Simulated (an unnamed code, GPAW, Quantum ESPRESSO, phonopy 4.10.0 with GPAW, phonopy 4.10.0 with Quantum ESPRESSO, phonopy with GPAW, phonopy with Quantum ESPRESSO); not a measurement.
# SiTe (F-43m): what a setting does to phonons from forces

Aim: how the phonons of SiTe (F-43m) from displaced cells move with one setting.

Calculated with Quantum ESPRESSO 7.5; DFT PBE, plane waves, GBRV ultrasoft pseudopotentials (first level).

The structure was built from a prototype and need not be the compound's stable phase.

## 1. The structure

The structure is cubic, space group F-43m (No. 216). Conventional cell: a = 6.694 Å, b = 6.694 Å, c = 6.694 Å, α = 90.00°, β = 90.00°, γ = 90.00°. Si has 4 Te at 2.90 Å nearest. Te has 4 Si at 2.90 Å nearest. Farther neighbours and most contacts between anions are not listed.

## 2. A first look

A cheap run with smearing and empty bands tells whether the crystal has a gap, which sets the smearing width and the k meshes later on.

This step: DFT PBE, scalar-relativistic, plane waves, PAW; PAW set soft_1 (unnamed code).

input.yaml reads:

```yaml
crystal:
  lattice:
    - [0.0, 3.34681, 3.34681]
    - [3.34681, 0.0, 3.34681]
    - [3.34681, 3.34681, 0.0]
  atoms:
    - { symbol: Si, position: [0.0, 0.0, 0.0] }
    - { symbol: Te, position: [0.75, 0.75, 0.75] }
kpoints:
  mp_grid: { grid: [6, 6, 6] }
hamiltonian:
  xc: pbe
  pseudopotentials: { kind: paw, paw: { folder: soft_1 } }
scf:
  occupations: { method: gaussian, width: 0.1 }
output:
  forces: true
  stress: true
  eigenvalues: true
```

The run is started by

```sh
$ dft run input.yaml --threads 2 --pin off --max-ram 5120MiB --backend cpu --events-out ev --progress --plain --runs-dir out
```

Numbers of over 12 decimals in the logs are rounded to 6 here.

The program printed:

```text
Engine: dft, x86_64-unknown-linux-gnu
Pseudopotentials: kind: paw
Pseudopotential: Si, paw, valence charge 4, recommended cutoff 420 eV (normal), soft_1/Si.paw
Pseudopotential: Te, paw, valence charge 16, recommended cutoff 420 eV (normal), soft_1/Te.paw
Functional definition: PBE
  parameter kappa = 0.804
  parameter beta = 0.066725
  exchange = pbe_x(kappa = kappa, mu = beta*pi^2/3)
  correlation = pbe_c(beta = beta)
Crystal: 2 atoms, lattice volume = 74.976 Å³
Basis set: ecut = 420 eV, 1459 PW (Γ), exchange–correlation on 64×64×64 points (8 copies of the dense FFT grid, shifted against one another)
Bands: 14, of which v1, the nominal top of the filled ones, is band 10 counted from 1 (9 counted from 0)
Symmetry: 24 space group operations
Space group: F-43m (ITA 216), of the structure as read, at distance tolerance 4.2e-5 Å
k-points: 16 of 216 (time reversal used)
[...]
E_aug_tail   = 0.000139  (compensation charges beyond the density's cutoff)
  E_ewald      = -1451.803183
  E_smearing   = -0.004823  (= −TS)
  E_closure    = -0.000000  (closes the sum)
  Σ components = -7614.735282   (vs F -7614.735282, Δ=0.00e0)
--- Forces (eV/Å), atoms counted from 1 ---
  atom   1  Si     0.00000000    -0.00000000     0.00000000
  atom   2  Te    -0.00000000     0.00000000    -0.00000000
  max |Σ_I F_I| component: 2.96e-16 eV/Å
--- Stress (GPa, compression-positive) ---
       -1.273322      -0.000000      -0.000000
       -0.000000      -1.273322       0.000000
       -0.000000       0.000000      -1.273322
  P = ⅓ Tr σ = -1.2733 GPa (-12.733 kbar)
--- Band table (eV; the first three rows and the last of 16) ---
  k-point 0: bands = [... 6 lower, 0.0770, 2.5944, 2.5944, 2.5944, 5.4507, 5.4507, 5.4507, 9.2754]
  k-point 1: bands = [... 6 lower, -0.7664, 2.3952, 2.3952, 2.8474, 5.7749, 5.7749, 5.9029, 10.0642]
  k-point 2: bands = [... 6 lower, -2.0093, 2.0866, 2.0866, 2.7485, 6.2347, 6.2347, 7.4484, 10.6554]
  k-point 15: bands = [... 6 lower, -2.9706, 0.8954, 1.0138, 4.8317, 5.5076, 7.7567, 7.9378, 10.6752]
[key lines of the parts left out:]
SCF converged after 9 iterations
Free energy (F): -7614.735282 eV
Fermi energy:    4.829124 eV
```

The job ended after 2 s (2 threads of AMD EPYC 7R13 (Zen 3), shared host; peak memory 0.35 GiB; 2.6 s of CPU time).

Worked out from the results:

| Quantity | Value |
| --- | --- |
| pressure | -1.273 GPa |
| volume per atom | 37.49 Å³ |
| gap on the k-mesh | 0 eV |

No gap opens on this mesh, so smearing is kept; the start stands at -1.3 GPa.

## 3. The level's own cell, Quantum ESPRESSO PBE

A level has its own equilibrium cell, which is sought here; levels that aren't relaxed below take the first one's cell. Plane waves with GBRV ultrasoft potentials: the basis doesn't move with the atoms and converges with the cutoff.

This step: DFT PBE, plane waves, GBRV ultrasoft pseudopotentials (Quantum ESPRESSO 7.5).

relax.py reads:

```python
import os
import numpy as np
from ase.io import read, write
from ase.calculators.espresso import Espresso, EspressoProfile
from ase.constraints import FixSymmetry
from ase.optimize import BFGS
from ase.filters import FrechetCellFilter

def calculator(label):
    return Espresso(profile=EspressoProfile(command='mpirun -n 2 pw.x -nk 2', pseudo_dir=os.path.abspath('pseudo')), directory=label,
                    pseudopotentials={'Si': 'Si.upf', 'Te': 'Te.upf'}, kpts=(12, 12, 12),
                    input_data=dict(ecutwfc=54.0, ecutrho=324.0, occupations='smearing', smearing='fd', degauss=0.00735, conv_thr=1e-10,
                                    mixing_beta=0.7, electron_maxstep=200, tprnfor=True, tstress=True))

atoms = read('POSCAR')
atoms.set_constraint(FixSymmetry(atoms, symprec=1e-3))
atoms.calc = calculator('relax')
opt = BFGS(FrechetCellFilter(atoms), trajectory='relax.traj')
if not opt.run(fmax=0.002, steps=80):
    raise RuntimeError('relaxation not converged')
print('cell', atoms.cell.cellpar().round(4), 'volume per atom', round(atoms.get_volume() / len(atoms), 4))
```

POSCAR reads:

```
Si Te
 1.0000000000000000
     0.0000000000000000    3.3468100000000001    3.3468100000000001
     3.3468100000000001    0.0000000000000000    3.3468100000000001
     3.3468100000000001    3.3468100000000001    0.0000000000000000
 Si  Te 
   1   1
Direct
  0.0000000000000000  0.0000000000000000 -0.0000000000000000
  0.7500000000000000  0.7500000000000000  0.7500000000000001
```

The run is started by

```sh
$ python relax.py
```

The program printed:

```text
[clock times left out]
Step          Energy          fmax
BFGS:    0     -489.993905        0.356315
BFGS:    1     -489.999027        0.315075
BFGS:    2     -490.016826        0.014017
BFGS:    3     -490.016862        0.000549
cell [ 4.634  4.634  4.634 60.    60.    60.   ] volume per atom 35.1822
```

The steps of the relaxation:

```csv
step,energy less that of the first step (eV),volume (Å³)
1,0.0000,74.98
2,-0.0051,74.41
3,-0.0229,70.19
4,-0.0230,70.36
```

```csv
"conventional cell, symmetrised",before,after,change
a (Å),6.694,6.553,-2.1 %
b (Å),6.694,6.553,-2.1 %
c (Å),6.694,6.553,-2.1 %
volume (Å³/atom),37.49,35.18,-6.2 %
```

Final coordinates:

```cif
data_structure
_symmetry_space_group_name_H-M 'P 1'
_symmetry_Int_Tables_number 1
_cell_length_a 4.6340
_cell_length_b 4.6340
_cell_length_c 4.6340
_cell_angle_alpha 60.000
_cell_angle_beta 60.000
_cell_angle_gamma 60.000
_cell_volume 70.36
loop_
_atom_site_label
_atom_site_type_symbol
_atom_site_fract_x
_atom_site_fract_y
_atom_site_fract_z
_atom_site_occupancy
Si1 Si 0.00000 0.00000 0.00000 1
Te2 Te 0.75000 0.75000 0.75000 1
```

Numbers from this step:

```
volume per atom : 35.18 Å³
```

The cutoff is raised for this step, since the stress converges more slowly than the forces and a low one would shrink the cell.

## 4. Displaced cells, Quantum ESPRESSO PBE (own cell)

At the zone centre all cells move alike, so single atoms of the unit cell are moved, by 0.02 Å along the few directions that symmetry leaves unlike. A plane-wave run of another program serves as the yardstick of the series.

forces.py reads:

```python
import os
import numpy as np
from ase.io import read, write
from ase.calculators.espresso import Espresso, EspressoProfile
from glob import glob

def calculator(label):
    return Espresso(profile=EspressoProfile(command='mpirun -n 2 pw.x -nk 2', pseudo_dir=os.path.abspath('pseudo')), directory=label,
                    pseudopotentials={'Si': 'Si.upf', 'Te': 'Te.upf'}, kpts=(12, 12, 12),
                    input_data=dict(ecutwfc=40.0, ecutrho=240.0, occupations='smearing', smearing='fd', degauss=0.00735, conv_thr=1e-10,
                                    mixing_beta=0.7, electron_maxstep=200, tprnfor=True, tstress=False))

forces = []
for name in sorted(glob('POSCAR-*')):
    atoms = read(name, format='vasp')
    atoms.calc = calculator(name.replace('POSCAR', 'disp'))
    forces.append(atoms.get_forces())
    print(name, 'energy', round(atoms.get_potential_energy(), 6), 'eV  largest force', round(float(abs(forces[-1]).max()), 5), 'eV/A', flush=True)
np.save('forces.npy', np.array(forces))
```

POSCAR reads:

```
Si Te
 1.0000000000000000
     0.0000000000000000    3.2767311000000001    3.2767311000000006
     3.2767310999999992    0.0000000000000000    3.2767311000000006
     3.2767310999999997    3.2767311000000006    0.0000000000000000
 Si  Te 
   1   1
Direct
  0.0000000000000000 -0.0000000000000000  0.0000000000000000
  0.7500000000000001  0.7499999999999998  0.7500000000000000
```

displace.py reads:

```python
import phonopy
from phonopy.interface.calculator import read_crystal_structure, write_supercells_with_displacements

cell, info = read_crystal_structure('POSCAR', interface_mode='vasp')
ph = phonopy.Phonopy(cell, supercell_matrix=[1, 1, 1], primitive_matrix='P')
ph.generate_displacements(distance=0.02)
write_supercells_with_displacements('vasp', ph.supercell, ph.supercells_with_displacements)
ph.save('phonopy_disp.yaml')
print(len(ph.supercells_with_displacements), 'displaced supercells of', len(ph.supercell), 'atoms')
```

The run is started by

```sh
$ python displace.py
$ python forces.py
```

The program printed:

```text
POSCAR-001 energy -490.015761 eV  largest force 0.03848 eV/A
POSCAR-002 energy -490.015761 eV  largest force 0.03849 eV/A
```

The largest force component is 0.038 eV/Å. The forces are taken at 40 Ry, well under the cutoff of the relaxation, so they carry a larger basis error.

## 5. Force constants by phonopy, Quantum ESPRESSO PBE (own cell)

Forces over shifts give the constants, symmetry fills in the rest, and the drift of the forces is removed so that the acoustic modes vanish at Γ.

phonons.py reads:

```python
import numpy as np
import phonopy

ph = phonopy.load('phonopy_disp.yaml', produce_fc=False, is_nac=False)
f = np.load('forces.npy')
ph.forces = f - f.mean(axis=1, keepdims=True)
ph.produce_force_constants()
ph.symmetrize_force_constants()
ph.run_qpoints([[0, 0, 0]])
print('THz', np.round(ph.qpoints.frequencies[0], 3))
ph.set_irreps([0, 0, 0], degeneracy_tolerance=0.05)
ph.show_irreps()
```

The run is started by

```sh
$ python phonons.py
```

The program printed:

```text
THz [-0.     0.     0.     5.375  5.375  5.375]

-------------------------------
  Irreducible representations
-------------------------------
q-point: [0. 0. 0.]
Point group: -43m
Point group at q-point: -43m

Original rotation matrices:

     1         2         3         4         5         6
 --------  --------  --------  --------  --------  --------
  1  0  0   0  1  0   0  0  1  -1 -1 -1  -1 -1 -1   1  0  0
  0  1  0   0  0  1  -1 -1 -1   1  0  0   0  0  1  -1 -1 -1
  0  0  1  -1 -1 -1   1  0  0   0  1  0   0  1  0   0  0  1

     7         8         9        10        11        12
 --------  --------  --------  --------  --------  --------
  0  1  0   0  0  1  -1 -1 -1   1  0  0   0  1  0   0  0  1
  1  0  0   0  1  0   1  0  0   0  1  0   0  0  1  -1 -1 -1
 -1 -1 -1   1  0  0   0  0  1  -1 -1 -1   1  0  0   0  1  0

    13        14        15        16        17        18
 --------  --------  --------  --------  --------  --------
  1  0  0   0  1  0   0  0  1  -1 -1 -1   0  1  0   0  0  1
 -1 -1 -1   1  0  0   0  1  0   0  0  1  -1 -1 -1   1  0  0
  0  1  0   0  0  1  -1 -1 -1   1  0  0   0  0  1  -1 -1 -1

    19        20        21        22        23        24
 --------  --------  --------  --------  --------  --------
 -1 -1 -1   1  0  0   0  0  1  -1 -1 -1   1  0  0   0  1  0
  0  1  0   0  0  1   1  0  0   0  1  0   0  0  1  -1 -1 -1
  1  0  0   0  1  0   0  1  0   0  0  1  -1 -1 -1   1  0  0

Transformation matrix:

 0.000  0.500  0.500
-0.500 -0.500  0.000
 0.500 -0.000  0.500

Rotation matrices after transformation matrix:

     E        S4        C2        S4        C2        sgd
 --------  --------  --------  --------  --------  --------
  1  0  0   0  1  0  -1  0  0   0 -1  0   1  0  0   0  1  0
  0  1  0  -1  0  0   0 -1  0   1  0  0   0 -1  0   1  0  0
  0  0  1   0  0 -1   0  0  1   0  0 -1   0  0 -1   0  0  1

    C2        sgd       C3        sgd       C3        S4
 --------  --------  --------  --------  --------  --------
 -1  0  0   0 -1  0   0  0  1   0  0 -1   0  0  1   0  0 -1
  0  1  0  -1  0  0   1  0  0   0  1  0  -1  0  0   0 -1  0
  0  0 -1   0  0  1   0  1  0  -1  0  0   0 -1  0   1  0  0

    C3        sgd       C3        S4        C3        S4
 --------  --------  --------  --------  --------  --------
  0  0 -1   0  0  1   0  0 -1   0  0  1   0  1  0  -1  0  0
  1  0  0   0  1  0  -1  0  0   0 -1  0   0  0  1   0  0 -1
  0 -1  0   1  0  0   0  1  0  -1  0  0   1  0  0   0  1  0

    C3        sgd       C3        sgd       C3        S4
 --------  --------  --------  --------  --------  --------
  0 -1  0   1  0  0   0 -1  0   1  0  0   0  1  0  -1  0  0
  0  0  1   0  0 -1   0  0 -1   0  0  1   0  0 -1   0  0  1
 -1  0  0   0 -1  0   1  0  0   0  1  0  -1  0  0   0 -1  0

Character table:

  1 (  -0.000): T2
    ( 3,   0.0) ( 1, 180.0) ( 1, 180.0) ( 1, 180.0) ( 1, 180.0) ( 1,   0.0)
    ( 1, 180.0) ( 1,   0.0) ( 0,   0.0) ( 1,   0.0) ( 0,   0.0) ( 1, 180.0)
    ( 0,   0.0) ( 1,   0.0) ( 0,   0.0) ( 1, 180.0) ( 0,   0.0) ( 1, 180.0)
    ( 0,   0.0) ( 1,   0.0) ( 0,   0.0) ( 1,   0.0) ( 0,   0.0) ( 1, 180.0)

  4 (   5.375): T2
    ( 3,   0.0) ( 1, 180.0) ( 1, 180.0) ( 1, 180.0) ( 1, 180.0) ( 1,   0.0)
    ( 1, 180.0) ( 1,   0.0) ( 0,   0.0) ( 1,   0.0) ( 0,   0.0) ( 1, 180.0)
    ( 0,   0.0) ( 1,   0.0) ( 0,   0.0) ( 1, 180.0) ( 0,   0.0) ( 1, 180.0)
    ( 0,   0.0) ( 1,   0.0) ( 0,   0.0) ( 1,   0.0) ( 0,   0.0) ( 1, 180.0)
```

Numbers from this step:

| Quantity | Value |
| --- | --- |
| highest optical zone-centre mode (no LO-TO term) | 179.3 cm⁻¹ |
| lowest optical zone-centre mode | 179.3 cm⁻¹ |

No LO-TO term; unit eigenvectors of the mass-weighted matrix. Modes at Γ, with each element's share of the kinetic energy:

```csv
mode,frequency (cm⁻¹),symmetry,Si %,Te %
1,0.0,T2,18,82
2,0.0,T2,18,82
3,0.0,T2,18,82
4,179.3,T2,82,18
5,179.3,T2,82,18
6,179.3,T2,82,18
```

Displacements in mode 5 (179.3 cm⁻¹), the largest set to 1:
```
Si1 -0.40  1.00  0.64
Te2  0.09 -0.22 -0.14
```

The lowest optical mode at Γ lies at 179 cm⁻¹.

## 6. Forces on displaced atoms, cutoff 800 eV

The cutoff sets the plane-wave basis or, with atomic orbitals, the real-space grid on which the energy ripples as atoms move; second derivatives magnify both errors, so it is scanned. Plane waves don't move with the atoms and converge with the cutoff; the PAW setups add fixed atomic parts.

This step: DFT PBE, scalar-relativistic, plane waves, GPAW PAW setups (GPAW 26.7.0).

forces.py reads:

```python
import os
import numpy as np
from ase.io import read, write
from gpaw import GPAW, PW, FermiDirac
from glob import glob
from ase.parallel import parprint, world

def calculator(label):
    return GPAW(mode=PW(800), xc='PBE', kpts={'size': (12, 12, 12), 'gamma': True}, occupations=FermiDirac(0.1),
                convergence={'forces': 1e-4, 'density': 1e-7}, maxiter=200, txt=label + '.txt')

forces = []
for name in sorted(glob('POSCAR-*')):
    atoms = read(name, format='vasp')
    atoms.calc = calculator(name.replace('POSCAR', 'disp'))
    forces.append(atoms.get_forces())
    parprint(name, 'energy', round(atoms.get_potential_energy(), 6), 'eV  largest force', round(float(abs(forces[-1]).max()), 5), 'eV/A', flush=True)
if world.rank == 0:
    np.save('forces.npy', np.array(forces))
```

POSCAR is that of step 4.

displace.py is that of step 4.

The run is started by

```sh
$ python displace.py
$ mpirun -n 2 gpaw python forces.py
```

The program printed:

```text
POSCAR-001 energy -7.510617 eV  largest force 0.03746 eV/A
POSCAR-002 energy -7.510617 eV  largest force 0.03746 eV/A
```

Hardware: 2 MPI ranks.

The largest force component is 0.037 eV/Å.

## 7. From forces to phonons, cutoff 800 eV

phonons.py is that of step 5.

The run is started by

```sh
$ python phonons.py
```

The program printed:

```text
THz [-0.     0.     0.     5.303  5.303  5.303]

-------------------------------
  Irreducible representations
-------------------------------
q-point: [0. 0. 0.]
Point group: -43m
Point group at q-point: -43m

Original rotation matrices:

     1         2         3         4         5         6
 --------  --------  --------  --------  --------  --------
  1  0  0   0  1  0   0  0  1  -1 -1 -1  -1 -1 -1   1  0  0
  0  1  0   0  0  1  -1 -1 -1   1  0  0   0  0  1  -1 -1 -1
  0  0  1  -1 -1 -1   1  0  0   0  1  0   0  1  0   0  0  1

     7         8         9        10        11        12
 --------  --------  --------  --------  --------  --------
[...]
13        14        15        16        17        18
 --------  --------  --------  --------  --------  --------
[...]
19        20        21        22        23        24
[...]
Transformation matrix:

 0.000  0.500  0.500
-0.500 -0.500  0.000
 0.500 -0.000  0.500

Rotation matrices after transformation matrix:

     E        S4        C2        S4        C2        sgd
[...]
C2        sgd       C3        sgd       C3        S4
[...]
C3        sgd       C3        S4        C3        S4
 --------  --------  --------  --------  --------  --------
[...]
C3        sgd       C3        sgd       C3        S4
 --------  --------  --------  --------  --------  --------
[...]
0  0  1   0  0 -1   0  0 -1   0  0  1   0  0 -1   0  0  1
 -1  0  0   0 -1  0   1  0  0   0  1  0  -1  0  0   0 -1  0

Character table:

  1 (  -0.000): T2
    ( 3,   0.0) ( 1, 180.0) ( 1, 180.0) ( 1, 180.0) ( 1, 180.0) ( 1,   0.0)
    ( 1, 180.0) ( 1,   0.0) ( 0,   0.0) ( 1,   0.0) ( 0,   0.0) ( 1, 180.0)
    ( 0,   0.0) ( 1,   0.0) ( 0,   0.0) ( 1, 180.0) ( 0,   0.0) ( 1, 180.0)
[...]
4 (   5.303): T2
[...]
( 0,   0.0) ( 1,   0.0) ( 0,   0.0) ( 1, 180.0) ( 0,   0.0) ( 1, 180.0)
    ( 0,   0.0) ( 1,   0.0) ( 0,   0.0) ( 1,   0.0) ( 0,   0.0) ( 1, 180.0)
```

The highest optical mode goes from 179.3 cm⁻¹ in the first run to 176.9 cm⁻¹ in the same cell.

## 8. The two compared: Quantum ESPRESSO PBE GBRV ultrasoft 40 (own cell) and GPAW PBE 800

Modes are matched by rank at each shared wavevector, so modes of unlike symmetry can be paired where their order differs.

Numbers from this step:

```
root-mean-square difference : 2.4 cm⁻¹
largest difference          : 2.4 cm⁻¹
```

Mode numbers are those of the first run; the acoustic modes at Γ are left out. Frequencies side by side, by row:

```csv
q (reciprocal lattice),mode,Quantum ESPRESSO PBE GBRV ultrasoft 40 (own cell) (cm⁻¹),GPAW PBE 800 (cm⁻¹)
0 0 0,4,179.3,176.9
0 0 0,5,179.3,176.9
0 0 0,6,179.3,176.9
```

The largest difference on the solved modes is 2.4 cm⁻¹, 1.3 % of the first level's highest frequency.

## 9. Displaced cells, cutoff 200 eV

forces.py: that of step 6 with these lines changed.

```diff
@@ -8,3 +8,3 @@
 def calculator(label):
-    return GPAW(mode=PW(800), xc='PBE', kpts={'size': (12, 12, 12), 'gamma': True}, occupations=FermiDirac(0.1),
+    return GPAW(mode=PW(200), xc='PBE', kpts={'size': (12, 12, 12), 'gamma': True}, occupations=FermiDirac(0.1),
                 convergence={'forces': 1e-4, 'density': 1e-7}, maxiter=200, txt=label + '.txt')
```

POSCAR is that of step 6.

displace.py is that of step 6.

The run is started by

```sh
$ python displace.py
$ mpirun -n 2 gpaw python forces.py
```

The program printed:

```text
POSCAR-001 energy -7.437367 eV  largest force 0.038 eV/A
POSCAR-002 energy -7.437367 eV  largest force 0.038 eV/A
```

Hardware: 2 MPI ranks.

The largest force component is 0.038 eV/Å.

[end of part 1 of 2]

[Host names and launcher messages were left out of these logs when they were recorded.]

[Logs are printed without paths, hosts, clocks, repeated set-up lines and the standing remarks that a program may print on its own settings, such as how far it seeks lower states.]

[Hosts, paths, dates, database ids (printed as entryN), source tags and the programs' standing remarks are cut or masked in the printed files.]
